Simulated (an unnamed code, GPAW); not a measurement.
# Work function of a 13-layer slab of Ta(111) at several levels, part 2 of 3

How far do functional and basis move the work function of a 13-layer slab of Ta(111)?

GPAW 26.7.0 and the unnamed code; unnamed-code plane waves; slab in vacuum with a dipole correction, relaxation (the session's first sound run).

So far: The starting structure; Relaxation.

## Step 2: Relaxation (continued)

Table of valence density, planar mean by z:

z (Å), valence density, planar mean (e/Å³) and a bar:
```
        4      0.000 
        5      0.000 
        6      0.001 
        7      0.008 
        8      0.078 ###
        9      0.599 #####################
       10      0.693 ########################
       11      0.697 ########################
       12      0.705 ########################
       13      0.708 #########################
       14      0.706 ########################
       15      0.706 ########################
       16      0.736 ##########################
       17      0.755 ##########################
       18      0.636 ######################
       19      0.866 ##############################
       20      0.816 ############################
       21      0.159 ######
       22      0.013 
       23      0.001 
       24      0.000 
       25      0.000
```

The relaxation lowered the energy of the cell by 0.389 eV.

## Step 3: Plane waves, PBE

With the geometry fixed, the planar mean of the potential gives the vacuum level on each side.

This step: GPAW, PAW setups; slab in vacuum (GPAW 26.7.0).

run.py

```python
import json
import numpy as np
from ase import Atoms
from gpaw import GPAW, PW

slab = Atoms(
    ['Ta', 'Ta', 'Ta', 'Ta', 'Ta', 'Ta', 'Ta', 'Ta', 'Ta', 'Ta', 'Ta', 'Ta', 'Ta'],
    positions=[
        [0.00000, 0.00000, 9.00000],
        [2.34052, 1.35130, 9.95551],
        [4.68105, 2.70260, 10.91103],
        [0.00000, 0.00000, 11.86654],
        [2.34052, 1.35130, 12.82206],
        [4.68105, 2.70260, 13.77757],
        [0.00000, -0.00000, 14.74855],
        [2.34052, 1.35130, 15.72330],
        [4.68105, 2.70260, 16.65815],
        [-0.00000, 0.00000, 17.56864],
        [2.34052, 1.35130, 18.68185],
        [4.68105, 2.70260, 19.46785],
        [-0.00000, 0.00000, 20.19578]],
    cell=[[4.68105, 0.0, 0.0], [2.34052, 4.05391, 0.0], [0.0, 0.0, 29.46618]],
    pbc=[True, True, False])

slab.calc = GPAW(mode=PW(400), xc='PBE', kpts={'size': (8, 8, 1), 'gamma': True},
                 occupations={'name': 'fermi-dirac', 'width': 0.1}, nbands='160%',
                 convergence={'density': 1e-05}, maxiter=200,
                 poissonsolver={'dipolelayer': 'xy'},
                 symmetry={'tolerance': 1e-3}, txt='slab.txt')
result = {}
energy = slab.get_potential_energy()
fermi = slab.calc.get_fermi_level()
v = slab.calc.get_electrostatic_potential().mean((0, 1)) - fermi
n = slab.calc.get_pseudo_density().mean((0, 1))
L = slab.cell[2, 2]
z = np.arange(len(v)) * L / len(v)
low, high = slab.positions[:, 2].min(), slab.positions[:, 2].max()
below, above = np.interp([low - 6.8, high + 6.8], z, v)
slopes = [np.interp(x, z, np.gradient(v, z)) for x in (low - 6.8, high + 6.8)]
eps = np.array([[slab.calc.get_eigenvalues(k, s) for k in range(len(slab.calc.get_ibz_k_points()))]
                for s in range(slab.calc.get_number_of_spins())]) - fermi
top, bottom = eps[eps < 0].max(), eps[eps > 0].min()
dipole = slab.get_dipole_moment()[2]
print(f'energy {energy:.4f} eV, Fermi level {fermi:.4f} eV, dipole {dipole:.5f} e A')
print(f'potential 6.8 A off the faces, from the Fermi level: lower {below:.4f} eV, upper {above:.4f} eV')
print(f'slope of the potential there: lower {slopes[0]:.5f}, upper {slopes[1]:.5f} eV/A')
print(f'nearest levels on the mesh: {top:.4f} and {bottom:.4f} eV')
print('magnetic moment', round(slab.get_magnetic_moment(), 3))
result.update(energy=energy, fermi=fermi, dipole=dipole, below=below, above=above, slopes=slopes, edges=[top, bottom],
              z=z.tolist(), v=v.tolist(), n=n.tolist(), positions=slab.positions.tolist(),
              forces=slab.get_forces(apply_constraint=False).tolist(), moments=slab.get_magnetic_moments().tolist())
json.dump(result, open('result.json', 'w'))
```

Launch:

```bash
> OMP_NUM_THREADS=1 OPENBLAS_NUM_THREADS=1 python run.py
```

Numbers of over 12 decimals in the logs are rounded to 6 here.

Log:

```text
energy -121.2689 eV, Fermi level 2.9354 eV, dipole -0.03736 e A
potential 6.8 A off the faces, from the Fermi level: lower 3.4960 eV, upper 3.8489 eV
slope of the potential there: lower -0.00002, upper 0.00002 eV/A
nearest levels on the mesh: -0.0108 and 0.0131 eV
magnetic moment 0.0
```

This step gave:

```
dipole along the normal                    : -0.03736 e·Å
levels nearest the Fermi level on the mesh : -0.01080, 0.01315 eV from the Fermi level
upper work function                        : 3.849 eV
lower work function                        : 3.496 eV
```

The electrostatic potential energy of an electron (without an applied field's), less the Fermi level, planar mean by z:

z (Å), electrostatic potential energy of an electron (without an applied field's), less the Fermi level, planar mean (eV) and a bar from the least value:
```
        0        3.7 ##############################
        1        3.5 #############################
        2        3.5 #############################
        3        3.5 #############################
        4        3.5 #############################
        5        3.5 #############################
        6        3.5 #############################
        7        3.2 #############################
        8        1.0 #########################
        9      -10.5 ######
       10      -12.3 ###
       11      -12.3 ###
       12      -12.1 ####
       13      -11.9 ####
       14      -11.6 ####
       15      -11.5 #####
       16      -11.8 ####
       17      -12.0 ####
       18       -9.4 ########
       19      -14.1 
       20      -14.3 
       21       -0.6 #######################
       22        3.4 #############################
       23        3.8 ##############################
       24        3.8 ##############################
       25        3.8 ##############################
       26        3.8 ##############################
       27        3.8 ##############################
       28        3.8 ##############################
       29        3.8 ##############################
```

The pseudo valence density, planar mean oscillates, so the rows of the table below give means over windows of 1 Å about each position, cut where the curve ends. Its maxima inside the range that stand out by 2 % of the span (Å: e/Å³): 9.1: 0.717, 9.9: 0.793, 10.9: 0.801, 11.8: 0.795, 12.8: 0.806, 13.7: 0.786, 14.7: 0.798, 15.8: 0.803, 16.6: 0.816, 17.5: 0.782, 18.7: 0.845, 19.6: 0.893. Its minima: 9.5: 0.596, 10.5: 0.648, 11.4: 0.626, 12.4: 0.639, 13.3: 0.629, 14.3: 0.619, 15.2: 0.625, 16.2: 0.648, 17.0: 0.666, 18.1: 0.527, 18.9: 0.810.

The pseudo valence density, planar mean by z; means over each step:

```
z (Å)  pseudo valence density, planar mean (e/Å³)
    4                                      1.4e-5
    5                                      1.2e-4
    6                                     0.00104
    7                                     0.00941
    8                                       0.109
    9                                       0.587
   10                                       0.707
   11                                       0.715
   12                                       0.716
   13                                       0.714
   14                                       0.708
   15                                       0.707
   16                                       0.728
   17                                       0.736
   18                                       0.649
   19                                       0.829
   20                                       0.776
   21                                       0.195
   22                                      0.0161
   23                                     0.00175
   24                                      1.9e-4
   25                                      2.1e-5
```

Force by atom:

```
atom  x (eV/Å)  y (eV/Å)  z (eV/Å)  size
 Ta1      0.00      0.00      1.94  1.94
 Ta2      0.00      0.00      0.22  0.22
 Ta3      0.00      0.00     -1.31  1.31
 Ta4      0.00      0.00     -0.68  0.68
 Ta5      0.00      0.00     -0.21  0.21
 Ta6      0.00      0.00      0.02  0.02
 Ta7      0.00      0.00     -0.01  0.01
 Ta8      0.00      0.00      0.01  0.01
 Ta9      0.00      0.00      0.00  0.00
Ta10      0.00      0.00     -0.04  0.04
Ta11      0.00      0.00      0.00  0.00
Ta12      0.00      0.00      0.00  0.00
Ta13      0.00      0.00      0.07  0.07
```

The potential is flat to 2.3e-5 eV/Å where it is read, so the vacuum is wide enough. The geometry is the other program's minimum; here the largest force on a free atom is 0.067 eV/Å.

## Step 4: OptPBE vdW: xc = "optPBE-vdW"

The same geometry under optPBE-vdW, to see how far the functional moves the levels against the vacuum (the van der Waals functionals take revPBE setups).

Changes to run.py since step 3:

```diff
@@ -24,3 +24,3 @@
 
-slab.calc = GPAW(mode=PW(400), xc='PBE', kpts={'size': (8, 8, 1), 'gamma': True},
+slab.calc = GPAW(mode=PW(400), xc='optPBE-vdW', kpts={'size': (8, 8, 1), 'gamma': True},
                  occupations={'name': 'fermi-dirac', 'width': 0.1}, nbands='160%',
```

Log:

```text
energy -340.7809 eV, Fermi level 2.8157 eV, dipole -0.03566 e A
potential 6.8 A off the faces, from the Fermi level: lower 3.7395 eV, upper 4.0762 eV
slope of the potential there: lower -0.00005, upper 0.00003 eV/A
nearest levels on the mesh: -0.0032 and 0.0007 eV
magnetic moment 0.0
```

Numbers from this step:

- dipole along the normal: -0.03566 e·Å
- levels nearest the Fermi level on the mesh: -0.003243, 7.34e-4 eV from the Fermi level
- upper work function: 4.076 eV
- lower work function: 3.740 eV

Table of electrostatic potential energy of an electron (without an applied field's), less the Fermi level, planar mean by z:

```
z (Å)  electrostatic potential energy of an electron (without an applied field's), less the Fermi level, planar mean (eV)
    0                                                                                                                3.91
    1                                                                                                                3.74
    2                                                                                                                3.74
    3                                                                                                                3.74
    4                                                                                                                3.74
    5                                                                                                                3.73
    6                                                                                                                3.69
    7                                                                                                                3.39
    8                                                                                                                1.03
    9                                                                                                               -10.5
   10                                                                                                               -12.3
   11                                                                                                               -12.3
   12                                                                                                               -12.1
   13                                                                                                               -11.9
   14                                                                                                               -11.6
   15                                                                                                               -11.5
   16                                                                                                               -11.8
   17                                                                                                               -12.0
   18                                                                                                               -9.46
   19                                                                                                               -14.1
   20                                                                                                               -14.3
   21                                                                                                              -0.517
   22                                                                                                                3.52
   23                                                                                                                4.00
   24                                                                                                                4.07
   25                                                                                                                4.08
   26                                                                                                                4.08
   27                                                                                                                4.08
   28                                                                                                                4.08
   29                                                                                                                4.08
```

The pseudo valence density, planar mean oscillates, so the rows of the table below give means over windows of 1 Å about each position, cut where the curve ends. Its maxima inside the range that stand out by 2 % of the span (Å: e/Å³): 9.1: 0.718, 9.9: 0.793, 10.9: 0.801, 11.8: 0.795, 12.8: 0.806, 13.7: 0.786, 14.7: 0.798, 15.8: 0.803, 16.6: 0.817, 17.5: 0.782, 18.7: 0.845, 19.6: 0.893. Its minima: 9.5: 0.596, 10.5: 0.648, 11.4: 0.626, 12.4: 0.639, 13.3: 0.629, 14.3: 0.619, 15.2: 0.625, 16.2: 0.647, 17.0: 0.666, 18.1: 0.527, 18.9: 0.810.

Table of pseudo valence density, planar mean by z; means over each step:

```
z (Å)  pseudo valence density, planar mean (e/Å³)
    4                                      2.6e-5
    5                                      1.8e-4
    6                                     0.00123
    7                                     0.00977
    8                                       0.109
    9                                       0.587
   10                                       0.707
   11                                       0.714
   12                                       0.716
   13                                       0.714
   14                                       0.708
   15                                       0.707
   16                                       0.728
   17                                       0.737
   18                                       0.649
   19                                       0.829
   20                                       0.776
   21                                       0.194
   22                                      0.0164
   23                                     0.00199
   24                                      2.7e-4
   25                                      3.6e-5
```

Force by atom:

```
atom  x (eV/Å)  y (eV/Å)  z (eV/Å)  size
 Ta1      0.00      0.00      1.67  1.67
 Ta2      0.00      0.00      0.04  0.04
 Ta3      0.00      0.00     -1.33  1.33
 Ta4      0.00      0.00     -0.66  0.66
 Ta5      0.00      0.00     -0.21  0.21
 Ta6      0.00      0.00      0.03  0.03
 Ta7      0.00      0.00     -0.02  0.02
 Ta8      0.00      0.00      0.01  0.01
 Ta9      0.00      0.00      0.01  0.01
Ta10      0.00      0.00     -0.07  0.07
Ta11      0.00      0.00     -0.01  0.01
Ta12      0.00      0.00      0.19  0.19
Ta13      0.00      0.00      0.34  0.34
```

The upper face's work function is 4.076 eV, against 3.849 eV in the first plane-wave PBE run at this geometry.

## Step 5: Self-consistent run: xc = "LDA"

The same geometry under LDA, to see how far the functional moves the levels against the vacuum.

Changes to run.py since step 4:

```diff
@@ -24,3 +24,3 @@
 
-slab.calc = GPAW(mode=PW(400), xc='optPBE-vdW', kpts={'size': (8, 8, 1), 'gamma': True},
+slab.calc = GPAW(mode=PW(400), xc='LDA', kpts={'size': (8, 8, 1), 'gamma': True},
                  occupations={'name': 'fermi-dirac', 'width': 0.1}, nbands='160%',
```

Log:

```text
energy -133.8584 eV, Fermi level 2.6339 eV, dipole -0.03721 e A
potential 6.8 A off the faces, from the Fermi level: lower 3.7687 eV, upper 4.1201 eV
slope of the potential there: lower -0.00002, upper 0.00001 eV/A
nearest levels on the mesh: -0.0062 and 0.0061 eV
magnetic moment 0.0
```

Numbers from this step:

* dipole along the normal: -0.03721 e·Å
* levels nearest the Fermi level on the mesh: -0.006194, 0.006089 eV from the Fermi level
* upper work function: 4.120 eV
* lower work function: 3.769 eV

Table of electrostatic potential energy of an electron (without an applied field's), less the Fermi level, planar mean by z:

z (Å), electrostatic potential energy of an electron (without an applied field's), less the Fermi level, planar mean (eV) and a bar from the least value:
```
        0        3.9 ##############################
        1        3.8 #############################
        2        3.8 #############################
        3        3.8 #############################
        4        3.8 #############################
        5        3.8 #############################
        6        3.7 #############################
        7        3.5 #############################
        8        1.2 #########################
        9      -10.2 ######
       10      -12.0 ###
       11      -11.9 ###
       12      -11.8 ####
       13      -11.6 ####
       14      -11.3 ####
       15      -11.1 #####
       16      -11.5 ####
       17      -11.6 ####
       18       -9.1 ########
       19      -13.7 
       20      -13.9 
       21       -0.3 #######################
       22        3.7 #############################
       23        4.1 ##############################
       24        4.1 ##############################
       25        4.1 ##############################
       26        4.1 ##############################
       27        4.1 ##############################
       28        4.1 ##############################
       29        4.1 ##############################
```

The upper face's work function is 4.120 eV, against 3.849 eV in the first plane-wave PBE run at this geometry.

## Step 6: Self-consistent run: xc = "RPBE"

The same geometry under RPBE, to see how far the functional moves the levels against the vacuum.

Changes to run.py since step 5:

```diff
@@ -24,3 +24,3 @@
 
-slab.calc = GPAW(mode=PW(400), xc='LDA', kpts={'size': (8, 8, 1), 'gamma': True},
+slab.calc = GPAW(mode=PW(400), xc='RPBE', kpts={'size': (8, 8, 1), 'gamma': True},
                  occupations={'name': 'fermi-dirac', 'width': 0.1}, nbands='160%',
```

Log:

```text
energy -115.2892 eV, Fermi level 3.0544 eV, dipole -0.03778 e A
potential 6.8 A off the faces, from the Fermi level: lower 3.3522 eV, upper 3.7091 eV
slope of the potential there: lower -0.00003, upper 0.00002 eV/A
nearest levels on the mesh: -0.0117 and 0.0120 eV
magnetic moment 0.0
```

Numbers from this step:

```
dipole along the normal                    : -0.03778 e·Å
levels nearest the Fermi level on the mesh : -0.01173, 0.01196 eV from the Fermi level
upper work function                        : 3.709 eV
lower work function                        : 3.352 eV
```

The upper face's work function is 3.709 eV, against 3.849 eV in the first plane-wave PBE run at this geometry.

## Step 7: Self-consistent run: xc = "revPBE"

The same geometry under revPBE, to see how far the functional moves the levels against the vacuum.

Changes to run.py since step 6:

```diff
@@ -24,3 +24,3 @@
 
-slab.calc = GPAW(mode=PW(400), xc='RPBE', kpts={'size': (8, 8, 1), 'gamma': True},
+slab.calc = GPAW(mode=PW(400), xc='revPBE', kpts={'size': (8, 8, 1), 'gamma': True},
                  occupations={'name': 'fermi-dirac', 'width': 0.1}, nbands='160%',
```

Log:

```text
energy -116.3983 eV, Fermi level 3.0339 eV, dipole -0.03793 e A
potential 6.8 A off the faces, from the Fermi level: lower 3.3650 eV, upper 3.7233 eV
slope of the potential there: lower -0.00003, upper 0.00002 eV/A
nearest levels on the mesh: -0.0115 and 0.0123 eV
magnetic moment 0.0
```

Numbers from this step:

| Quantity | Value |
| --- | --- |
| dipole along the normal | -0.03793 e·Å |
| levels nearest the Fermi level on the mesh | -0.01153, 0.01232 eV from the Fermi level |
| upper work function | 3.723 eV |
| lower work function | 3.365 eV |

The upper face's work function is 3.723 eV, against 3.849 eV in the first plane-wave PBE run at this geometry.

(Part 2 of 3 ends here.)

[Logs are printed without paths, hosts, clocks, repeated set-up lines and the standing remarks that a program may print on its own settings, such as how far it seeks lower states.]

[Hosts, paths, dates, database ids (printed as entryN), source tags and the programs' standing remarks are cut or masked in the printed files.]
